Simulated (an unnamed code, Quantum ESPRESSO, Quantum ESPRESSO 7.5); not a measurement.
## stanene, 1 layer in an electric field

How does stanene, 1 layer respond to a gate-like field without added charge?

Program: Quantum ESPRESSO 7.5. Level of theory: plane-wave DFT, PBE, GBRV ultrasoft pseudopotentials (geometry and cross-check by the unnamed code with PAW datasets; geometry under PBE). Results are calculated unless marked as measured.

## Step 1: The structure

The cell holds 2 atoms: 2 Sn. Cell: a = 4.670 Å, b = 4.670 Å, c = 17.850 Å, α = 90.0°, β = 90.0°, γ = 120.0°. It derives from Sn. Vacuum lies along c.

## Step 2: Geometry from the unnamed code

The geometry comes first, from a plane-wave PAW code, so that the later runs on this slab share one structure.

input.yaml reads:

```yaml
crystal:
  lattice:
    - [4.67, 0.0, 0.0]
    - [-2.335, 4.0443386357, 0.0]
    - [0.0, 0.0, 17.85]
  atoms:
    - { symbol: Sn, position: [0.6666666667, 0.3333333333, 0.4761904762] }
    - { symbol: Sn, position: [0.3333333333, 0.6666666667, 0.5238095238] }
kpoints:
  mp_grid: { grid: [6, 6, 1] }
hamiltonian:
  xc: pbe
scf:
  occupations: { method: fermi_dirac, width: 0.05 }
  convergence: { dr2_threshold: 1.0e-08 }
efield:
  axis: 3
  dipole_correction: true
  ramp_position: 0.97
  ramp_width: 0.04
relax:
  f_tol: 0.01
  cell: { fix: [c, alpha, beta] }
output:
  write_potential: true
  write_density: true
  volumetric_format: npy
```

Command:

```sh
> dft run input.yaml --threads 4 --pin off --max-ram 8192MiB --backend cpu --events-out ev --progress --plain --runs-dir out
```

Numbers of over 12 decimals in the logs are rounded to 6 here.

The log of the run:

```text
Warning: relax.cell: scf.convergence.dr2_threshold = 1e-8 eV is looser than the 2e-10 eV advised for a relaxation that steers and ends on the stress (1e-10 eV for each atom of the cell: 2). What an SCF threshold leaves in a stress goes as its square root, and in the free energy as the threshold itself, and one threshold admits the most on a small cell: [figures from the program's tests cut] Set scf.convergence.dr2_threshold to 2e-10 eV or tighter. The threshold is an SCF's pass mark: one that does not reach it within its budget of iterations ends unconverged, or closes short of it on a stop that the run arms, and scf.convergence.dr2_threshold's page says what that costs each kind of run
Engine: dft, aarch64-unknown-linux-gnu
Pseudopotentials: kind: paw
Pseudopotential: Sn, paw, valence charge 14, recommended cutoff 420 eV (normal), Sn.paw
Functional definition: PBE
  parameter kappa = 0.804
  parameter beta = 0.066725
  exchange = pbe_x(kappa = kappa, mu = beta*pi^2/3)
  correlation = pbe_c(beta = beta)
Crystal: 2 atoms, lattice volume = 337.134 Å³
Basis set: ecut = 420 eV, 6581 PW (Γ), exchange–correlation on 64×64×240 points (8 copies of the dense FFT grid, shifted against one another)
Bands: 18, of which v1, the nominal top of the filled ones, is band 14 counted from 1 (13 counted from 0)
Symmetry: 6 space group operations
k-points: 7 of 36 (time reversal used)
Non-local potential: Sn, projectors of the file, l = 0: 2, l = 1: 2, l = 2: 2, l = 3: 2
PAW form: soft (Blöchl's): semilocal exchange-correlation on the pseudo side does not see the compensation charge
PAW one-centre angular grid: Sn, 590 points (default); XC on 64 Gauss nodes
Initial density: superposition of atomic densities (neutral atoms: chi_scale 0, normalization atom), corrected by the library's trained network
Initial wavefunctions: pseudopotential atomic-orbital guess
Functional: x = pbe(κ = 0.804, μ = 0.219515), c = pbe(β = 0.066725)
SCF iter   1: F=—  HF=-12047.520500 eV  |F-HF|=—  |Δ(HF+E_count)|=         —  Δρ=7.23e-4  dr2=5.57e-3  ethr=1.77e-3  p=0.000 e·Å  D=6.54e-5 V/Å  ΔV_dip=-0.00 eV  dr2_dipole=1.01e-7  V_vac-E_F(+/−)=4.43/4.43 eV  ⟨swp⟩=7.4  Hψ=742  notcnv=0
efield: sawtooth ramp at fractional position 0.9700 (set: `efield.ramp_position`, or a place that a band, a saddle search or an elastic batch's reference lends), width 0.0400; the density the first Hamiltonian is built on has a dipole p = 0.000 e·Å; the dipole correction subtracts the counter field D = 6.54e-5 V/Å, which shifts the + side's vacuum level by -0.00 eV against the − side's; the planar-averaged density in the ramp window peaks in size at 1.3e-5 e/Å³
preconditioner: auto → LDOS  [metal: Δε(μ)=0.284 eV  Ē_g=7.023 eV  σ=0.050 eV  W_gap=0.50  n_scr=40 (ndim 8)  ℏωp=5.7 eV  f_vac=0.715  D(μ)=1.13/eV (n_scr^D=4)  β→1.0]
SCF iter   2: F=—  HF=-12047.521341 eV  |F-HF|=—  |Δ(HF+E_count)|=   8.41e-4  Δρ=5.85e-4  dr2=1.38e-3  ethr=1.99e-5  p=-0.000 e·Å  D=-3.28e-5 V/Å  ΔV_dip=0.00 eV  dr2_dipole=5.85e-8  V_vac-E_F(+/−)=4.26/4.26 eV  ⟨swp⟩=2.6  Hψ=314  notcnv=0
SCF iter   3: F=—  HF=-12047.521221 eV  |F-HF|=—  |Δ(HF+E_count)|=   1.20e-4  Δρ=2.17e-4  dr2=2.48e-4  ethr=4.91e-6  p=-0.000 e·Å  D=-3.17e-6 V/Å  ΔV_dip=0.00 eV  dr2_dipole=3.81e-11  V_vac-E_F(+/−)=4.27/4.27 eV  ⟨swp⟩=2.0  Hψ=241  notcnv=0
SCF iter   4: F=—  HF=-12047.521161 eV  |F-HF|=—  |Δ(HF+E_count)|=   5.96e-5  Δρ=5.04e-5  dr2=2.07e-5  ethr=8.87e-7  p=0.000 e·Å  D=2.78e-6 V/Å  ΔV_dip=-0.00 eV  dr2_dipole=3.25e-10  V_vac-E_F(+/−)=4.26/4.26 eV  ⟨swp⟩=2.0  Hψ=212  notcnv=0
SCF iter   5: F=—  HF=-12047.521162 eV  |F-HF|=—  |Δ(HF+E_count)|=   9.85e-7  Δρ=1.16e-5  dr2=7.78e-7  ethr=7.38e-8  p=0.000 e·Å  D=8.94e-7 V/Å  ΔV_dip=-0.00 eV  dr2_dipole=3.57e-11  V_vac-E_F(+/−)=4.26/4.26 eV  ⟨swp⟩=3.0  Hψ=225  notcnv=0
SCF iter   6: F=—  HF=-12047.521178 eV  |F-HF|=—  |Δ(HF+E_count)|=   1.56e-5  Δρ=3.37e-6  dr2=4.05e-8  ethr=2.78e-9  p=-0.000 e·Å  D=-2.86e-7 V/Å  ΔV_dip=0.00 eV  dr2_dipole=8.50e-12  V_vac-E_F(+/−)=4.26/4.26 eV  ⟨swp⟩=2.0  Hψ=224  notcnv=0
SCF iter   7: F=-12047.521178 eV  HF=-12047.521178 eV  |F-HF|=5.73e-9  |Δ(HF+E_count)|=   1.46e-8  Δρ=6.12e-7  dr2=1.69e-9  ethr=3.57e-11  p=0.000 e·Å  D=9.30e-8 V/Å  ΔV_dip=-0.00 eV  dr2_dipole=7.95e-13  V_vac-E_F(+/−)=4.26/4.26 eV  ⟨swp⟩=9.1  Hψ=846  notcnv=0
SCF 1 converged in 7 iterations: F = -12047.521178 eV  dr2 = 1.69e-9
  greatest PAW one-centre occupation: 0.991 electrons in one spin orbital (limit 2), on the Sn atom at site 1 (counted from 0), in its partial waves of l = 2
relax step   1: F+E_penalty+E_count = -12047.52117774 eV  Δ(F+E_penalty+E_count) = +0.000e0 eV  max|allowed force component| = 1.915e-2 eV/Å  Δτ_max = 0.0000 Å  P = +0.031 GPa  Ω = 337.134 Å³  fix = [c, alpha, beta]  reactions: c +0.008 GPa  (7 SCF iters, accepted)
Crystal: 2 atoms, lattice volume = 337.705 Å³
Basis set: ecut = 420 eV, 6605 PW (Γ), exchange–correlation on 64×64×240 points (8 copies of the dense FFT grid, shifted against one another)
Initial density: handed on by an earlier stage of this run
Initial wavefunctions: those handed on with the density
iter 1 solved again at ethr=1.05e-7 eV; its pass at ethr=3.10e-3 eV (dr2=2.93e-5 eV) is discarded
SCF iter   1: F=—  HF=-12047.521245 eV  |F-HF|=—  |Δ(HF+E_count)|=         —  Δρ=9.90e-5  dr2=2.29e-5  ethr=1.05e-7  p=0.000 e·Å  D=9.40e-8 V/Å  ΔV_dip=-0.00 eV  dr2_dipole=1.01e-12  V_vac-E_F(+/−)=4.26/4.26 eV  ⟨swp⟩=3.1  Hψ=860  notcnv=0
efield: sawtooth ramp at fractional position 0.9700 (set: `efield.ramp_position`, or a place that a band, a saddle search or an elastic batch's reference lends), width 0.0400; the density the first Hamiltonian is built on has a dipole p = 0.000 e·Å; the dipole correction subtracts the counter field D = 9.40e-8 V/Å, which shifts the + side's vacuum level by -0.00 eV against the − side's; the planar-averaged density in the ramp window peaks in size at 2.1e-8 e/Å³
preconditioner: auto → LDOS  [insulator: Δε(μ)=0.271 eV  Ē_g=6.966 eV  σ=0.050 eV  W_gap=0.50  n_scr=40 (ndim 8)  ℏωp=5.7 eV  f_vac=0.715  D(μ)=1.14/eV (n_scr^D=4)  ε∞_Penn≈1.7  β→1.0]
SCF iter   2: F=—  HF=-12047.521243 eV  |F-HF|=—  |Δ(HF+E_count)|=   1.26e-6  Δρ=2.97e-5  dr2=3.31e-6  ethr=8.18e-8  p=-0.000 e·Å  D=-3.46e-7 V/Å  ΔV_dip=0.00 eV  dr2_dipole=1.00e-11  V_vac-E_F(+/−)=4.26/4.26 eV  ⟨swp⟩=2.0  Hψ=222  notcnv=0
[...]
SCF iter   3: F=—  HF=-12047.506811 eV  |F-HF|=—  |Δ(HF+E_count)|=   6.43e-5  Δρ=2.23e-4  dr2=1.86e-4  ethr=2.36e-6  p=-0.000 e·Å  D=-7.71e-7 V/Å  ΔV_dip=0.00 eV  dr2_dipole=2.51e-11  V_vac-E_F(+/−)=4.26/4.26 eV  ⟨swp⟩=2.0  Hψ=238  notcnv=0
SCF iter   4: F=—  HF=-12047.506761 eV  |F-HF|=—  |Δ(HF+E_count)|=   5.07e-5  Δρ=3.67e-5  dr2=7.33e-6  ethr=6.63e-7  p=-0.000 e·Å  D=-2.19e-7 V/Å  ΔV_dip=0.00 eV  dr2_dipole=1.62e-12  V_vac-E_F(+/−)=4.26/4.26 eV  ⟨swp⟩=2.0  Hψ=221  notcnv=0
SCF iter   5: F=—  HF=-12047.506768 eV  |F-HF|=—  |Δ(HF+E_count)|=   7.31e-6  Δρ=1.19e-5  dr2=5.54e-7  ethr=2.62e-8  p=-0.000 e·Å  D=-2.22e-8 V/Å  ΔV_dip=0.00 eV  dr2_dipole=5.85e-14  V_vac-E_F(+/−)=4.26/4.26 eV  ⟨swp⟩=2.1  Hψ=164  notcnv=0
SCF iter   6: F=—  HF=-12047.506768 eV  |F-HF|=—  |Δ(HF+E_count)|=   2.71e-7  Δρ=1.64e-6  dr2=1.11e-8  ethr=1.98e-9  p=0.000 e·Å  D=3.93e-8 V/Å  ΔV_dip=-0.00 eV  dr2_dipole=7.59e-14  V_vac-E_F(+/−)=4.26/4.26 eV  ⟨swp⟩=2.9  Hψ=223  notcnv=0
SCF iter   7: F=-12047.506768 eV  HF=-12047.506768 eV  |F-HF|=8.62e-10  |Δ(HF+E_count)|=   2.11e-8  Δρ=1.34e-7  dr2=7.58e-11  ethr=3.57e-11  p=-0.000 e·Å  D=-3.20e-8 V/Å  ΔV_dip=0.00 eV  dr2_dipole=3.16e-13  V_vac-E_F(+/−)=4.27/4.27 eV  ⟨swp⟩=8.4  Hψ=760  notcnv=0
SCF 3 converged in 7 iterations: F = -12047.506768 eV  dr2 = 7.58e-11
  greatest PAW one-centre occupation: 0.991 electrons in one spin orbital (limit 2), on the Sn atom at site 0 (counted from 0), in its partial waves of l = 2
relax step   3: F+E_penalty+E_count = -12047.50676827 eV  Δ(F+E_penalty+E_count) = +1.449e-2 eV  max|allowed force component| = 1.459e-1 eV/Å  Δτ_max = 0.0804 Å  P = -0.082 GPa  Ω = 351.135 Å³  energy of the carried Pulay correction = -4.213e-4 eV  fix = [c, alpha, beta]  (7 SCF iters, rejected (line search))
[...]
relax step   4: F+E_penalty+E_count = -12047.52124083 eV  Δ(F+E_penalty+E_count) = +1.395e-5 eV  max|allowed force component| = 1.393e-2 eV/Å  Δτ_max = 0.0071 Å  P = -0.003 GPa  Ω = 338.650 Å³  energy of the carried Pulay correction = -4.646e-5 eV  fix = [c, alpha, beta]  reactions: c +0.006 GPa  (7 SCF iters, accepted)
[...]
relax step   5: F+E_penalty+E_count = -12047.52131230 eV  Δ(F+E_penalty+E_count) = -7.147e-5 eV  max|allowed force component| = 7.367e-5 eV/Å  Δτ_max = 0.0032 Å  P = -0.001 GPa  Ω = 338.208 Å³  energy of the carried Pulay correction = -3.292e-5 eV  fix = [c, alpha, beta]  reactions: c +0.000 GPa  (5 SCF iters, accepted)
Initial wavefunctions: pseudopotential atomic-orbital guess (no wavefunctions were taken with the density)
iter 1 solved again at ethr=6.48e-8 eV; its pass at ethr=3.10e-3 eV (dr2=1.81e-5 eV) is discarded
SCF iter   1: F=—  HF=-12047.521324 eV  |F-HF|=—  |Δ(HF+E_count)|=         —  Δρ=9.97e-7  dr2=1.21e-9  ethr=6.48e-8  p=0.000 e·Å  D=3.86e-8 V/Å  ΔV_dip=-0.00 eV  dr2_dipole=1.02e-13  V_vac-E_F(+/−)=4.26/4.26 eV  ⟨swp⟩=4.1  Hψ=1148  notcnv=0
efield: sawtooth ramp at fractional position 0.9700 (set: `efield.ramp_position`, or a place that a band, a saddle search or an elastic batch's reference lends), width 0.0400; the density the first Hamiltonian is built on has a dipole p = 0.000 e·Å; the dipole correction subtracts the counter field D = 3.86e-8 V/Å, which shifts the + side's vacuum level by -0.00 eV against the − side's; the planar-averaged density in the ramp window peaks in size at 2.1e-8 e/Å³
eigensolver tolerance schedule: the retry pair's looser diagonalisation over-reported the residual by 14975.90 of it (diagonalisation noise at 0.46 of the residual, at the tolerance the schedule requests for it); recorded, not acted on — ethr = c·dr2/N_el stays at c = 1.0e-1
preconditioner: auto → LDOS  [metal: Δε(μ)=0.239 eV  Ē_g=6.968 eV  σ=0.050 eV  W_gap=0.49  n_scr=40 (ndim 8)  ℏωp=5.7 eV  f_vac=0.715  D(μ)=1.14/eV (n_scr^D=4)  β→1.0]
SCF iter   2: F=—  HF=-12047.521335 eV  |F-HF|=—  |Δ(HF+E_count)|=   1.10e-5  Δρ=5.03e-7  dr2=7.10e-10  ethr=4.32e-12  p=-0.000 e·Å  D=-7.04e-9 V/Å  ΔV_dip=0.00 eV  dr2_dipole=4.49e-14  V_vac-E_F(+/−)=4.26/4.26 eV  ⟨swp⟩=14.1  Hψ=1122  notcnv=0
SCF iter   3: F=-12047.521335 eV  HF=-12047.521335 eV  |F-HF|=5.24e-10  |Δ(HF+E_count)|=  3.67e-10  Δρ=1.33e-7  dr2=4.76e-11  ethr=2.54e-12  p=0.000 e·Å  D=1.39e-8 V/Å  ΔV_dip=-0.00 eV  dr2_dipole=2.28e-14  V_vac-E_F(+/−)=4.26/4.26 eV  ⟨swp⟩=5.1  Hψ=734  notcnv=0
SCF 6 converged in 3 iterations: F = -12047.521335 eV  dr2 = 4.76e-11
relax step   6: F+E_penalty+E_count = -12047.52133458 eV  Δ(F+E_penalty+E_count) = -2.228e-5 eV  max|allowed force component| = 5.782e-5 eV/Å  Δτ_max = 0.0000 Å  P = -0.001 GPa  Ω = 338.208 Å³  fix = [c, alpha, beta]  reactions: c -0.000 GPa  stress off target by 1.31e-3 GPa on what of the cell is left free  SCF on the basis re-selected at this cell (its energy is not comparable with the rows above)  (3 SCF iters)
basis re-selected at this cell: Δ(F+E_penalty+E_count) = -2.228e-5 eV, ΔP = -0.000 GPa vs the last step (what re-selecting the basis moved, of the pressure what is left beyond the Pulay correction that the steps carried, after the strain that the cell walked since its last selection, with what the two solves' SCF thresholds leave and, on support functions, any second-order correction that the steps lacked; it is no m [...]
SCF converged after 3 iterations
Free energy (F): -12047.521335 eV
Harris-Foulkes:  -12047.521335 eV  (|F-HF|=5.24e-10)
Internal energy: -12047.513235 eV  (E = F + TS)
E sigma→0 (E₀):  -12047.517285 eV
Entropy (-TS):   -0.008100 eV (-4.050 meV/atom)
Fermi energy:    -1.864103 eV
Dipole field:    D = 0.000000 V/Å  (p = 0.000000 e·Å, saw-weighted, corrected)
Work function:   Φ+ = 4.2574 eV   Φ− = 4.2574 eV
Levels:          The Fermi level and band energies are counted from a zero that moves with the ramp; work functions are not
--- Per-component energies (eV) ---
  E_band       = -507.820135
  E_kinetic    = 371.633325
  E_local      = -10548.770846  (includes V_loc(G=0)·N_el)
  E_nonlocal   = -64.668300
  E_hartree    = 5317.127748
  E_xc         = -763.074969
  E_vxc        = -189.237170  (∫ρ·V_xc dr)
  E_paw        = -8272.838484  (= ΣΔE_a)
  E_vpaw       = -711.032773  (= ΣTr[D̂ρ^β])
  E_aug_tail   = -0.000001  (compensation charges beyond the density's cutoff)
  E_efield     = 0.000000  (sawtooth field / dipole correction)
  E_vefield    = -0.000001  (∫n·V_field dr)
  E_ewald      = 1913.078292
  E_smearing   = -0.008100  (= −TS)
  E_closure    = 0.000000  (closes the sum)
  Σ components = -12047.521335   (vs F -12047.521335, Δ=0.00e0)
--- Forces (eV/Å), atoms counted from 1 ---
  atom   1  Sn    -0.00000000    -0.00000000    -0.00005795
  atom   2  Sn     0.00000000     0.00000000     0.00005770
  max |Σ_I F_I| component: 2.47e-7 eV/Å
--- Stress (GPa, compression-positive) ---
       -0.001310       0.000000      -0.000000
       -0.000000      -0.001310       0.000000
       -0.000000       0.000000      -0.000006
  P = ⅓ Tr σ = -0.0009 GPa (-0.009 kbar)
--- Band table (eV; the first three rows and the last of 7) ---
  k-point 0: bands = [... 10 lower, -11.0918, -5.0127, -2.1045, -2.1045, -1.6257, 0.1773, 1.3789, 1.3789]
  k-point 1: bands = [... 10 lower, -10.8574, -5.4936, -3.3036, -2.5153, -0.3293, 0.1527, 1.4400, 2.1359]
  k-point 2: bands = [... 10 lower, -10.1916, -6.9840, -3.2100, -3.0952, -0.7795, -0.0757, 2.1921, 3.1646]
  k-point 6: bands = [... 10 lower, -8.7485, -8.7485, -4.5804, -1.8645, -1.8645, 1.9014, 2.9850, 2.9850]
--- Relaxed structure (5 steps of the walk, 4 accepted, 1 SCFs on fresh bases) ---
  F+E_penalty+E_count = -12047.52133458 eV   max|allowed force component| = 5.782e-5 eV/Å   (the final SCF, on the basis selected at the relaxed cell)
  cell:  # Å, volume = 338.2077 Å³
    - [4.677430, 0, 0]
    - [-2.338715, 4.050773, 0]
    - [0, 0, 17.85]
  atoms:
    - { symbol: Sn, position: [0.666667, 0.333333, 0.476101] }
    - { symbol: Sn, position: [0.333333, 0.666667, 0.523899] }
```

Wall time 6.7 s (4 threads of Arm Neoverse V1, shared host); peak memory 0.53 GiB; 23 s of CPU time.

The steps of the relaxation:

```csv
step,energy less that of the first step (eV),largest force component (eV/Å),pressure (GPa),volume (Å³)
1,0.0000,0.0192,0.03,337.13
2,-0.0001,0.0174,0.00,337.71
3,0.0144,0.1459,-0.08,351.14
4,-0.0001,0.0139,0.00,338.65
5,-0.0001,0.0001,0.00,338.21
6*,-0.0002,0.0001,0.00,338.21
```

Relaxation steps marked * repeat the geometry before them on a plane-wave basis chosen anew for their cell, so energy and pressure can jump there. Relaxation step 3 was tried and not accepted.

Forces are held to the 6 operations that the run works with; a distortion that breaks them can't arise in this run.

```csv
cell as run,before,after,change
a (Å),4.670,4.677,+0.2 %
b (Å),4.670,4.677,+0.2 %
```

Final coordinates:

```xyz
2
Lattice="4.6774 0.0000 0.0000 -2.3387 4.0508 0.0000 0.0000 0.0000 17.8500" Properties=species:S:1:pos:R:3
Sn    2.3387    1.3503    8.4984
Sn    0.0000    2.7005    9.3516
```

Numbers from this step:

* free energy: -12047.5213 eV
* energy at zero smearing: -12047.5173 eV
* smearing term TS: 0.008100 eV
* Fermi energy: -1.864 eV
* gap by band count: 2.01e-7 eV
* symmetry operations: 6
* work function of the upper face: 4.257 eV
* work function of the lower face: 4.257 eV
* dipole along the normal: 3.18e-7 e·Å

(Part 1 of 6 ends here.)

[Logs are printed without paths, hosts, clocks, repeated set-up lines and the standing remarks that a program may print on its own settings, such as how far it seeks lower states.]

[Hosts, paths, dates, database ids (printed as entryN), source tags and the programs' standing remarks are cut or masked in the printed files.]

[Maps of the electrostatic potential energy from the unnamed code leave out the sawtooth potential of an applied field or a dipole correction, so their vacuum need not be flat; planar profiles and work functions include it.]
